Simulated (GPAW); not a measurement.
Consider TiC (rock-salt (TiN)1-x(TiC)x, x = 1, Fm-3m).

```cif
data_structure
_symmetry_space_group_name_H-M 'P 1'
_symmetry_Int_Tables_number 1
_cell_length_a 6.1207
_cell_length_b 6.1207
_cell_length_c 6.1207
_cell_angle_alpha 60.000
_cell_angle_beta 60.000
_cell_angle_gamma 60.000
_cell_volume 162.14
loop_
_atom_site_label
_atom_site_type_symbol
_atom_site_fract_x
_atom_site_fract_y
_atom_site_fract_z
_atom_site_occupancy
Ti1 Ti 0.00000 0.00000 0.00000 1
C2 C 0.75000 0.25000 0.25000 1
Ti3 Ti 0.00000 0.00000 0.50000 1
C4 C 0.75000 0.25000 0.75000 1
Ti5 Ti 0.00000 0.50000 0.00000 1
C6 C 0.75000 0.75000 0.25000 1
Ti7 Ti 0.00000 0.50000 0.50000 1
C8 C 0.75000 0.75000 0.75000 1
Ti9 Ti 0.50000 0.00000 0.00000 1
C10 C 0.25000 0.25000 0.25000 1
Ti11 Ti 0.50000 0.00000 0.50000 1
C12 C 0.25000 0.25000 0.75000 1
Ti13 Ti 0.50000 0.50000 0.00000 1
C14 C 0.25000 0.75000 0.25000 1
Ti15 Ti 0.50000 0.50000 0.50000 1
C16 C 0.25000 0.75000 0.75000 1
```

Absorber: atom 1, with 6 C at 2.16 Å (octahedral). Method: GPAW, LDA, excited-electron core hole (neutral cell), 16-atom cell with 6.1 Å between holes, 6×6×6 k points, dipole transitions, Gaussian full width 0.94 eV up to 4 eV, rising linearly to 3.5 eV at 25 eV.

Q: Predict the near-edge structure at the Ti K edge.

Main maxima up to 29 eV above the zero (height): 0.4 eV (0.19), 3.5 eV (0.45), 6.0 eV (0.52), 14.4 eV (1.99) and 17.7 eV (2.38). A K edge sees empty p states. The first eV above the zero hold little dipole weight, as the lowest empty bands are of d character; the main edge, of 4p character, rises through 0.6 near 10 eV above the zero. The total-energy difference is 4969.85 eV. One term is added: -22.68 eV, since the hole is spin-paired here and a spin-polarised one costs that much less in the free atom (computed apart). The photon energy is then 4947.17 eV. The tabulated edge of the element is 4966 eV. The functional leaves an error in such absolute values: in the free atom LDA prices this hole 13.2 eV below PBE (computed apart), and PBE is itself good to a few eV.

The Ti K spectrum (energy from the lowest empty level; intensity scaled to a mean of 1 over the first 20 eV):

```csv
E (eV),intensity
-2.0,0.00
-1.0,0.00
0.0,0.13
1.0,0.14
2.0,0.15
3.0,0.33
4.0,0.35
5.0,0.40
6.0,0.52
7.0,0.29
8.0,0.09
9.0,0.26
10.0,0.60
11.0,1.01
12.0,1.16
13.0,1.42
14.0,1.93
15.0,1.93
16.0,1.94
17.0,2.27
18.0,2.35
19.0,1.96
20.0,1.53
21.0,1.29
22.0,1.13
23.0,0.98
24.0,0.88
25.0,0.86
26.0,0.93
27.0,1.14
28.0,1.40
29.0,1.54
```

Quadrupole 1s→3d transitions, which feed the pre-edge, are not in the dipole spectrum. The holes are only 6.1 Å apart, so the shape is probably not converged with cell size; no larger cell was run here.

Measured cost of the runs behind these results (GPAW, LDA, TiC, 16 atoms, k-mesh 5×5×5, cutoff 500 eV), all on 4 MPI ranks of Arm Neoverse V2, shared host:

| run | spectrum's k-mesh | empty bands | core hole | wall time |
| --- | --- | --- | --- | --- |
| SCF | – | – | – | 33 s |
| core-level spectrum | 6×6×6 | 125 | XCH | 92 s |

[Banner, clock and machine lines of the logs are left out without a mark of their own.]

[Logs are printed without paths, hosts, clocks, repeated set-up lines and the standing remarks that a program may print on its own settings, such as how far it seeks lower states.]

[Hosts, paths, dates, database ids (printed as entryN), source tags and the programs' standing remarks are cut or masked in the printed files.]

[Lists of maxima count a maximum above −3 eV only where it reaches 4 % of the highest in the window and stands out from its surroundings by 2 % of it (1.5 % where it reaches 55 %); shoulders and weaker maxima are passed over, and of the rest the first, up to two pre-edge ones and the few strongest are named.]
